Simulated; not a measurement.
## 1T-MnSSe bilayer (like faces together) in a perpendicular field

Aim: how the 1T-MnSSe bilayer (like faces together) screens a field along its normal, and what the field does to its bands. A positive field points along +c.

Main program and level: unnamed code; plane-wave DFT, PBE-D4, built-in PAW.

## (1) The starting structure

The cell holds 6 atoms: 2 Se, 2 Mn and 2 S. Its edges and angles: a = 3.408 Å, b = 3.408 Å, c = 47.952 Å, α = 90.0°, β = 90.0°, γ = 120.0°. Regions: layer 1: 1T-MnSSe, 3 atoms (1 Se, 1 Mn and 1 S); layer 2: 1T-MnSSe, 3 atoms (1 Se, 1 Mn and 1 S). Vacuum lies along c.

As a file:

```cif
data_structure
_symmetry_space_group_name_H-M 'P 1'
_symmetry_Int_Tables_number 1
_cell_length_a 3.4079
_cell_length_b 3.4079
_cell_length_c 47.9520
_cell_angle_alpha 90.000
_cell_angle_beta 90.000
_cell_angle_gamma 120.000
_cell_volume 482.30
loop_
_atom_site_label
_atom_site_type_symbol
_atom_site_fract_x
_atom_site_fract_y
_atom_site_fract_z
_atom_site_occupancy
Se1 Se 0.66667 0.33333 0.41187 1
Mn2 Mn 0.00000 0.00000 0.44304 1
S3 S 0.33333 0.66667 0.46872 1
Se4 Se 0.00000 0.00000 0.58813 1
Mn5 Mn 0.33333 0.66667 0.55696 1
S6 S 0.66667 0.33333 0.53128 1
```

## (2) Relaxation

The starting cell is a guess, so the in-plane lattice and the atoms are relaxed first, with the slab cut off from its images along the normal.

Input file input.yaml:

```yaml
crystal:
  lattice:
    - [3.4079265, 0.0, 0.0]
    - [-1.70396325, 2.9513509232, 0.0]
    - [0.0, 0.0, 47.9519537903]
  atoms:
    - { symbol: Se, position: [0.6666666667, 0.3333333333, 0.4118706004] }
    - { symbol: Mn, position: [0.0, 0.0, 0.4430441184], spin: 4.0 }
    - { symbol: S, position: [0.3333333333, 0.6666666667, 0.4687186886] }
    - { symbol: Se, position: [0.0, 0.0, 0.5881293996] }
    - { symbol: Mn, position: [0.3333333333, 0.6666666667, 0.5569558816], spin: 4.0 }
    - { symbol: S, position: [0.6666666667, 0.3333333333, 0.5312813114] }
  periodic: [true, true, false]
magnetization:
  spin_polarized: true
kpoints:
  mp_grid: { grid: [12, 12, 1] }
hamiltonian:
  xc: pbe
  dispersion: d4
scf:
  occupations: { method: fermi_dirac, width: 0.05 }
  convergence: { dr2_threshold: 1.0e-09 }
relax:
  f_tol: 0.004
  max_steps: 90
  cell: {}
output:
  write_potential: true
  write_density: true
  volumetric_format: npy
```

Started as:

```
> dft run input.yaml --threads 4 --pin off --max-ram 6144MiB --backend cpu --events-out ev --progress --plain --runs-dir out
```

Numbers of over 12 decimals in the logs are rounded to 6 here.

The log of the run:

```text
Warning: relax.cell: scf.convergence.dr2_threshold = 1e-9 eV is looser than the 1.76224600032e-10 eV advised for a relaxation that steers and ends on the stress (1e-10 eV for each atom of the cell: 6, times the square of relax.cell.stress_2d_tol = 0.05 N/m over 18.5 Å (the atoms' height at the walk's start and 5 Å past either face), 2.710e-2 GPa, over a crystal's default 0.05). What an SCF threshold leaves in a stress goes as its square root, and in the free energy as the threshold itself, and one threshold admits the most on a small cell: [figures from the program's tests cut] Set scf.convergence.dr2_threshold to 1.76224600032e-10 eV or tighter. [rest of the remark cut]
Engine: dft, x86_64-unknown-linux-gnu
Pseudopotentials: kind: paw
Pseudopotential: Se, paw, valence charge 16, recommended cutoff 420 eV (normal), Se.paw
Pseudopotential: Mn, paw, valence charge 15, recommended cutoff 420 eV (normal), Mn.paw
Pseudopotential: S, paw, valence charge 6, recommended cutoff 420 eV (normal), S.paw
Functional definition: PBE
  parameter kappa = 0.804
  parameter beta = 0.066725
  exchange = pbe_x(kappa = kappa, mu = beta*pi^2/3)
  correlation = pbe_c(beta = beta)
Crystal: 6 atoms, lattice volume = 482.300 Å³
Basis set: ecut = 420 eV, 9437 PW (Γ), exchange–correlation on 48×48×648 points (8 copies of the dense FFT grid, shifted against one another)
Bands: 50, of which v1, the nominal top of the filled ones, is band 37 counted from 1 (36 counted from 0)
Symmetry: 6 space group operations
Space group: P3m1 (ITA 156), of the structure as read, at distance tolerance 7.8e-5 Å
Magnetic group: BNS 156.49 (UNI 1279), of the structure as read, at distance tolerance 7.8e-5 Å
k-points: 19 of 144 (time reversal used)
Non-local potential: Se, projectors of the file, l = 0: 2, l = 1: 2, l = 2: 3, l = 3: 1
Non-local potential: Mn, projectors of the file, l = 0: 3, l = 1: 2, l = 2: 3, l = 3: 1
Non-local potential: S, projectors of the file, l = 0: 2, l = 1: 2, l = 2: 2
PAW form: soft (Blöchl's): semilocal exchange-correlation on the pseudo side does not see the compensation charge
PAW one-centre angular grid: Se, 590 points (default); XC on 64 Gauss nodes
PAW one-centre angular grid: Mn, 590 points (default); XC on 64 Gauss nodes
PAW one-centre angular grid: S, 110 points (default); XC on 64 Gauss nodes
Initial density: superposition of atomic densities (neutral atoms: chi_scale 0, normalization atom)
Starting moments: Σ|m| = 8 μB on 2 of 6 sites
Initial wavefunctions: pseudopotential atomic-orbital guess
Functional: x = pbe(κ = 0.804, μ = 0.219515), c = pbe(β = 0.066725)
SCF iter   1: F=—  HF=-20545.140547 eV  |F-HF|=—  |Δ(HF+E_count)|=         —  Δρ=2.20e-2 (↑2.20e-2 ↓1.15e-2)  dr2=3.55e0  dr2_m=6.99e-1  M=6.038 μB ∫|m|=7.607 μB  β_m=0.30  ethr=3.10e-3  ⟨swp⟩=17.1  Hψ=12664  notcnv=0  defer=25
Mixer restart at iter 1: flushing history
preconditioner: auto → Resta (q_TF=auto, 1.996 Å⁻¹)  ε∞=2.2  [insulator: Δε(μ)=0.256 eV  Ē_g=9.589 eV  σ=0.050 eV  W_gap=0.56  n_scr=30 (ndim 8)  ℏωp=10.4 eV  f_vac=0.743  D(μ)=0.46/eV (n_scr^D=6)  ε∞_Penn≈2.2  vacuum switching on, ρ_ref=6.7e-3 e/Å³]
spin=Collinear: Resta preconditioning applied to the charge; magnetization (m = ρ↑ − ρ↓) channel mixes plain (no charge-response kernel on spin).
SCF iter   2: F=—  HF=-20544.092874 eV  |F-HF|=—  |Δ(HF+E_count)|=    1.05e0  Δρ=9.92e-3 (↑8.27e-3 ↓9.92e-3)  dr2=1.08e0  dr2_m=2.45e-1  M=6.045 μB ∫|m|=7.560 μB  β_m=0.33  ethr=3.10e-3  ⟨swp⟩=3.7  Hψ=3433  notcnv=0  defer=142
preconditioner: auto → LDOS  [metal: Δε(μ)=0.065 eV  Ē_g=9.264 eV  σ=0.050 eV  W_gap=0.31  n_scr=30 (ndim 8)  ℏωp=10.4 eV  f_vac=0.743  D(μ)=1.44/eV (n_scr^D=10)]
spin=Collinear: LDOS preconditioning applied to the charge; magnetization (m = ρ↑ − ρ↓) channel mixes plain (no charge-response kernel on spin).
SCF iter   3: F=—  HF=-20544.484023 eV  |F-HF|=—  |Δ(HF+E_count)|=   3.91e-1  Δρ=7.29e-3 (↑6.93e-3 ↓7.29e-3)  dr2=1.82e-1  dr2_m=1.79e-1  M=6.036 μB ∫|m|=7.386 μB  β_m=0.55  ethr=1.45e-3  ⟨swp⟩=3.2  Hψ=2969  notcnv=0  defer=159
SCF iter   4: F=—  HF=-20545.145201 eV  |F-HF|=—  |Δ(HF+E_count)|=         —  Δρ=8.21e-3 (↑8.21e-3 ↓7.84e-3)  dr2=4.54e-2  dr2_m=2.80e-1  M=5.794 μB ∫|m|=6.575 μB  β_m=0.55  ethr=2.46e-4  ⟨swp⟩=4.1  Hψ=4482  notcnv=0  defer=154
SCF iter   5: F=—  HF=-20545.171508 eV  |F-HF|=—  |Δ(HF+E_count)|=   2.63e-2  Δρ=4.58e-3 (↑4.58e-3 ↓2.81e-3)  dr2=1.49e-2  dr2_m=5.78e-2  M=5.785 μB ∫|m|=6.443 μB  β_m=0.71  ethr=6.14e-5  ⟨swp⟩=3.1  Hψ=3988  notcnv=0  defer=156
SCF iter   6: F=—  HF=-20545.173939 eV  |F-HF|=—  |Δ(HF+E_count)|=   2.43e-3  Δρ=1.60e-3 (↑4.72e-4 ↓1.60e-3)  dr2=3.07e-2  dr2_m=3.16e-3  M=5.728 μB ∫|m|=6.331 μB  β_m=0.68  ethr=2.02e-5  ⟨swp⟩=2.8  Hψ=4275  notcnv=0  defer=164
SCF iter   7: F=—  HF=-20545.173137 eV  |F-HF|=—  |Δ(HF+E_count)|=   8.01e-4  Δρ=5.84e-4 (↑3.89e-4 ↓5.84e-4)  dr2=7.79e-4  dr2_m=9.61e-4  M=5.728 μB ∫|m|=6.304 μB  β_m=0.73  ethr=2.02e-5  ⟨swp⟩=2.9  Hψ=3172  notcnv=0  defer=164
SCF iter   8: F=—  HF=-20545.173981 eV  |F-HF|=—  |Δ(HF+E_count)|=   8.43e-4  Δρ=1.49e-4 (↑5.63e-5 ↓1.49e-4)  dr2=2.68e-4  dr2_m=3.15e-5  M=5.720 μB ∫|m|=6.284 μB  β_m=0.71  ethr=1.05e-6  ⟨swp⟩=3.5  Hψ=4111  notcnv=0  defer=166
SCF iter   9: F=—  HF=-20545.174000 eV  |F-HF|=—  |Δ(HF+E_count)|=   1.92e-5  Δρ=4.08e-5 (↑2.50e-5 ↓4.08e-5)  dr2=9.81e-6  dr2_m=3.18e-6  M=5.720 μB ∫|m|=6.280 μB  β_m=0.75  ethr=3.62e-7  ⟨swp⟩=2.7  Hψ=2987  notcnv=0  defer=166
SCF iter  10: F=—  HF=-20551.875341 eV  |F-HF|=—  |Δ(HF+E_count)|=         —  Δρ=9.33e-2 (↑9.33e-2 ↓8.89e-2)  dr2=1.21e-1  dr2_m=3.67e1  M=0.224 μB ∫|m|=5.815 μB  β_m=1.00  ethr=1.33e-8  ⟨swp⟩=2.9  Hψ=3907  notcnv=0  defer=166
Mixer restart at iter 10: flushing history
SCF iter  11: F=—  HF=-20545.282447 eV  |F-HF|=—  |Δ(HF+E_count)|=    6.59e0  Δρ=1.31e-2 (↑4.18e-3 ↓1.31e-2)  dr2=3.15e-1  dr2_m=3.18e-1  M=0.092 μB ∫|m|=6.119 μB  β_m=0.75  ethr=6.76e-5  ⟨swp⟩=5.3  Hψ=5594  notcnv=0  defer=169
SCF iter  12: F=—  HF=-20545.197947 eV  |F-HF|=—  |Δ(HF+E_count)|=   8.45e-2  Δρ=5.50e-3 (↑5.50e-3 ↓1.33e-3)  dr2=1.36e-1  dr2_m=3.03e-2  M=0.004 μB ∫|m|=6.210 μB  β_m=0.77  ethr=6.76e-5  ⟨swp⟩=4.5  Hψ=5102  notcnv=0  defer=140
SCF iter  13: F=—  HF=-20545.192899 eV  |F-HF|=—  |Δ(HF+E_count)|=   5.05e-3  Δρ=3.83e-3 (↑5.41e-4 ↓3.83e-3)  dr2=5.78e-2  dr2_m=1.55e-2  M=0.027 μB ∫|m|=6.258 μB  β_m=0.75  ethr=6.76e-5  ⟨swp⟩=3.5  Hψ=4636  notcnv=0  defer=140
[...]
SCF iter   9: F=—  HF=-20545.215738 eV  |F-HF|=—  |Δ(HF+E_count)|=         —  Δρ=3.65e-5 (↑3.45e-5 ↓3.65e-5)  dr2=2.78e-5  dr2_m=2.12e-6  M=0.019 μB ∫|m|=5.910 μB  ethr=4.54e-7  ⟨swp⟩=2.7  Hψ=2903  notcnv=0  defer=156
Mixer restart at iter 9: flushing history
SCF iter  10: F=—  HF=-20545.221966 eV  |F-HF|=—  |Δ(HF+E_count)|=         —  Δρ=3.79e-6 (↑3.79e-6 ↓2.92e-6)  dr2=7.41e-8  dr2_m=2.93e-8  M=5.401 μB ∫|m|=5.906 μB  β_m=0.78  ethr=1.64e-9  ⟨swp⟩=3.5  Hψ=4006  notcnv=0  defer=6
SCF iter  11: F=—  HF=-20545.221966 eV  |F-HF|=—  |Δ(HF+E_count)|=   3.63e-7  Δρ=3.35e-6 (↑3.35e-6 ↓1.31e-6)  dr2=4.07e-8  dr2_m=1.93e-8  M=5.400 μB ∫|m|=5.906 μB  β_m=0.88  ethr=1.00e-10  ⟨swp⟩=3.2  Hψ=4236  notcnv=0  defer=9
SCF iter  12: F=—  HF=-20545.221966 eV  |F-HF|=—  |Δ(HF+E_count)|=   7.35e-8  Δρ=1.19e-6 (↑1.10e-6 ↓1.19e-6)  dr2=3.48e-8  dr2_m=3.94e-10  M=5.400 μB ∫|m|=5.906 μB  β_m=0.76  ethr=5.51e-11  ⟨swp⟩=2.8  Hψ=3623  notcnv=0  defer=9
SCF iter  13: F=—  HF=-20545.221966 eV  |F-HF|=—  |Δ(HF+E_count)|=   2.07e-8  Δρ=1.93e-7 (↑1.93e-7 ↓1.40e-7)  dr2=1.07e-9  dr2_m=2.64e-11  M=5.400 μB ∫|m|=5.906 μB  β_m=0.71  ethr=4.70e-11  ⟨swp⟩=3.3  Hψ=3549  notcnv=0  defer=15
SCF iter  14: F=—  HF=-20545.221966 eV  |F-HF|=—  |Δ(HF+E_count)|=   1.83e-9  Δρ=5.04e-8 (↑5.04e-8 ↓4.52e-8)  dr2=1.58e-10  dr2_m=4.25e-12  M=5.400 μB ∫|m|=5.906 μB  β_m=0.72  ethr=1.45e-12  ⟨swp⟩=3.3  Hψ=3701  notcnv=0  defer=15
iter 15 met the thresholds in force, and the SCF goes on: an eigenvalue changes by 2.11 meV, over its tolerance of 0.05 meV (output.eigenvalues, Limitations)
SCF iter  15: F=-20545.221966 eV  HF=-20545.221966 eV  |F-HF|=4.98e-10  |Δ(HF+E_count)|=   1.21e-9  Δρ=6.23e-8 (↑4.34e-8 ↓6.23e-8)  dr2=1.55e-10  dr2_m=1.02e-12  M=5.400 μB ∫|m|=5.906 μB  β_m=0.71  ethr=1.00e-12  ⟨swp⟩=16.9  Hψ=14967  notcnv=0
SCF iter  16: F=-20545.221966 eV  HF=-20545.221966 eV  |F-HF|=5.82e-11  |Δ(HF+E_count)|=  3.71e-10  Δρ=1.56e-8 (↑1.23e-8 ↓1.56e-8)  dr2=7.80e-12  dr2_m=5.61e-14  M=5.400 μB ∫|m|=5.906 μB  ethr=1.00e-12  ⟨swp⟩=7.4  Hψ=9417  notcnv=0
WARN: dispersion: an atom stands within reach of a switch of its C6 between two reference coordination numbers of its element: through that C6 alone, e_disp changes by 0.025 eV or more while the distances to its neighbours run over a stretch of 0.05 Å that contains this geometry (sites counted from 0 in the run's list of atoms or, in a supercell that it derives, in that cell's: here a list of 6) — site 1 (Mn): coordination number 5.035 (about 4.86 to 5.21 with every neighbour 0.05 Å farther or nearer), switch near 5.119 between the references 1.459 (weight 1.00) and 8.780 (weight 0.00), e_disp changing by some 0.16 eV; [rest of the remark cut]
SCF 7 converged in 16 iterations: F = -20545.221966 eV  dr2 = 7.80e-12
relax step   7: F+E_penalty+E_count = -20545.22196612 eV  Δ(F+E_penalty+E_count) = +7.289e-4 eV  max|allowed force component| = 3.895e-3 eV/Å  Δτ_max = 0.0000 Å  P = -0.044 N/m  Ω = 461.010 Å³  fix = [c, alpha, beta]  reactions: c -0.000 N/m  stress off target by 4.35e-2 N/m on what of the cell is left free  SCF on the basis re-selected at this cell (its energy is not comparable with the rows above)  (16 SCF iters)
basis re-selected at this cell: Δ(F+E_penalty+E_count) = +7.289e-4 eV, ΔP = +0.001 N/m vs the last step (what re-selecting the basis moved, of the pressure what is left beyond the Pulay correction that the steps carried, after the strain that the cell walked since its last selection, with what the two solves' SCF thresholds leave and, on support functions, any second-order correction that the steps lacked; it is no m [...]
WARN: The output density's exchange-correlation potential varies sharply where the density is thin. Do not read a vacuum level from v_tot or v_xc, or from such a field of the output density. On a cell that repeats whose density bears no net charge and no dipole along the vacuum's axis use v_es (v_loc + v_h of the components); under efield.dipole_correction with no amplitude use v_es + v_field, which holds any externa [...]
dispersion: the relaxed geometry stands within reach of a switch of an atom's C6, across which e_disp changes (each atom's share, over what another start of this relaxation can change, by strains that relax.cell.fix and crystal.periodic leave, which move a neighbour at the mean distance by 0.05 Å at the most, and each atom moved with its periodic images by 0.025 Å at the most, and none along a coordinate that relax.c [...]
SCF converged after 16 iterations
an eigenvalue changed by more than its tolerance at an iteration that met the thresholds in force, so the SCF went on 1 time: the last check found none over its tolerance
Magnetization: 5.4004 μB (39.7002 up, 34.2998 down)
Absolute magnetization: 5.9011 μB (∫|ρ↑−ρ↓|, with the PAW one-centre terms)
Spin contamination: 0.2263 ħ² per cell (⟨S²⟩ above its minimum at these occupations)
Per-site moments (μB) at R_I (Å): [(-0.036548, 1.013844), (2.547108, 0.949204), (-0.024575, 0.949204), (-0.039083, 1.012719), (2.547870, 0.950550), (-0.027733, 0.950550)]
Free energy (F): -20545.221966 eV
Harris-Foulkes:  -20545.221966 eV  (|F-HF|=5.82e-11)
Internal energy: -20545.197002 eV  (E = F + TS)
E sigma→0 (E₀):  -20545.209484 eV
Entropy (-TS):   -0.024964 eV (-4.161 meV/atom)
Fermi energy:    -4.990501 eV
--- Per-component energies (eV) ---
  E_band       = -2427.514183
  E_kinetic    = 1058.592949
  E_local      = -433797.580341  (includes V_loc(G=0)·N_el)
  E_nonlocal   = -649.840046
  E_hartree    = 215895.871737
  E_xc         = -630.287607
  E_vxc        = -662.662445  (∫ρ·V_xc dr)
  E_paw        = -7622.839903  (= ΣΔE_a)
  E_vpaw       = -167.766857  (= ΣTr[D̂ρ^β])
  E_aug_tail   = -0.001178  (compensation charges beyond the density's cutoff)
  E_ewald      = 205203.118622
  E_disp       = -2.231236  (pairwise vdW)
  E_smearing   = -0.024964  (= −TS)
  E_closure    = 0.000000  (closes the sum)
  Σ components = -20545.221966   (vs F -20545.221966, Δ=0.00e0)
--- Forces (eV/Å), atoms counted from 1 ---
  atom   1  Se     0.00000000     0.00000000     0.00369724
  atom   2  Mn     0.00000000    -0.00000000    -0.00195408
  atom   3  S      0.00000000    -0.00000000    -0.00305118
  atom   4  Se     0.00000000     0.00000000    -0.00325941
  atom   5  Mn     0.00000000    -0.00000000     0.00067286
  atom   6  S      0.00000000    -0.00000000     0.00389455
  max |Σ_I F_I| component: 1.22e-8 eV/Å
--- 2D stress c σ (N/m, compression-positive) ---
       -0.043547       0.000000       0.000000
        0.000000      -0.043547       0.000000
        0.000000       0.000000      -0.000000
  P = ½ c Tr σ = -0.0435 N/m
--- Band table (eV; the first three rows and the last of 38) ---
  k-point 0 ↑: bands = [... 33 lower, -7.1955, -6.9446, -5.3100, -4.7881, -4.7881, -4.6521, -4.6521, -2.8421, ... 9 higher]
  k-point 1 ↑: bands = [... 33 lower, -7.1452, -6.8877, -5.6731, -5.0301, -4.8533, -4.7502, -4.7046, -3.3253, ... 9 higher]
  k-point 2 ↑: bands = [... 33 lower, -7.1884, -6.5743, -6.1835, -5.7108, -5.0748, -5.0693, -4.9087, -4.0759, ... 9 higher]
  k-point 18 ↓: bands = [... 33 lower, -7.4970, -4.3153, -4.2997, -4.0384, -4.0200, -3.9198, -3.9137, -3.2821, ... 9 higher]
  the weakly bound empty levels are not read free of the cell's end (no_gap_told)
--- Relaxed structure (6 steps of the walk, 6 accepted, 1 SCFs on fresh bases) ---
  F+E_penalty+E_count = -20545.22196612 eV   max|allowed force component| = 3.895e-3 eV/Å   (the final SCF, on the basis selected at the relaxed cell)
  cell:  # Å, volume = 461.0098 Å³
    - [3.331859, 0, 0]
    - [-1.665930, 2.885475, 0]
    - [0, 0, 47.9519537903]
  atoms:
    - { symbol: Se, position: [0.666667, 0.333333, 0.413010] }
    - { symbol: Mn, position: [0, 0, 0.444914] }
    - { symbol: S, position: [0.333333, 0.666667, 0.471248] }
    - { symbol: Se, position: [0, 0, 0.586970] }
    - { symbol: Mn, position: [0.333333, 0.666667, 0.555158] }
    - { symbol: S, position: [0.666667, 0.333333, 0.528700] }
```

The job ended after 2.5 min (4 threads of Intel Xeon Platinum 8488C (Sapphire Rapids), shared host; peak memory 1.6 GiB; 9.7 min of CPU time).

Relaxation path:

| step | energy less that of the first step (eV) | largest force component (eV/Å) | volume (Å³) |
| --- | --- | --- | --- |
| 1 | 0.0000 | 0.1155 | 482.30 |
| 2 | -0.0345 | 0.2369 | 469.82 |
| 3 | -0.0453 | 0.0979 | 466.45 |
| 4 | -0.0477 | 0.0899 | 462.67 |
| 5 | -0.0486 | 0.0381 | 460.41 |
| 6 | -0.0487 | 0.0039 | 461.01 |
| 7* | -0.0480 | 0.0039 | 461.01 |

Relaxation steps marked * repeat the geometry before them on a plane-wave basis chosen anew for their cell, so energy and pressure can jump there.

Forces are held to the 6 operations that the run works with; a distortion that breaks them can't arise in this run.

| cell as run | before | after | change |
| --- | --- | --- | --- |
| a (Å) | 3.408 | 3.332 | -2.2 % |
| b (Å) | 3.408 | 3.332 | -2.2 % |

The atoms that moved most (Å, along periodic axes as changes of fractional coordinates times the final cell, across vacuum about the mean position):

| atom | dx | dy | dz | length |
| --- | --- | --- | --- | --- |
| S6 | 0.000 | 0.000 | -0.124 | 0.124 |
| S3 | 0.000 | 0.000 | 0.121 | 0.121 |
| Mn2 | 0.000 | 0.000 | 0.090 | 0.090 |
| Mn5 | 0.000 | 0.000 | -0.086 | 0.086 |
| Se4 | 0.000 | 0.000 | -0.056 | 0.056 |
| Se1 | 0.000 | 0.000 | 0.055 | 0.055 |

Final coordinates:

```cif
data_structure
_symmetry_space_group_name_H-M 'P 1'
_symmetry_Int_Tables_number 1
_cell_length_a 3.3319
_cell_length_b 3.3319
_cell_length_c 47.9520
_cell_angle_alpha 90.000
_cell_angle_beta 90.000
_cell_angle_gamma 120.000
_cell_volume 461.01
loop_
_atom_site_label
_atom_site_type_symbol
_atom_site_fract_x
_atom_site_fract_y
_atom_site_fract_z
_atom_site_occupancy
Se1 Se 0.66667 0.33333 0.41301 1
Mn2 Mn 0.00000 0.00000 0.44491 1
S3 S 0.33333 0.66667 0.47125 1
Se4 Se 0.00000 0.00000 0.58697 1
Mn5 Mn 0.33333 0.66667 0.55516 1
S6 S 0.66667 0.33333 0.52870 1
```

Numbers from this step:

| Item | Value |
| --- | --- |
| energy at zero smearing | -20545.2095 eV |
| total moment | 5.400 μB |
| site moments | -0.03655, 2.547, -0.02457, -0.03908, 2.548, -0.02773 μB |

Site moment by atom:

| atom | site moment (μB) |
| --- | --- |
| Se1 | -0.04 |
| Mn2 | 2.55 |
| S3 | -0.02 |
| Se4 | -0.04 |
| Mn5 | 2.55 |
| S6 | -0.03 |

The lattice constant a goes from 3.408 to 3.332 Å.

(Continued in part 2 of 3.)

[Logs are printed without paths, hosts, clocks, repeated set-up lines and the standing remarks that a program may print on its own settings, such as how far it seeks lower states.]

[Hosts, paths, dates, database ids (printed as entryN), source tags and the programs' standing remarks are cut or masked in the printed files.]

[Maps of the electrostatic potential energy from the program leave out the sawtooth potential of an applied field or a dipole correction, so their vacuum need not be flat; planar profiles and work functions include it.]
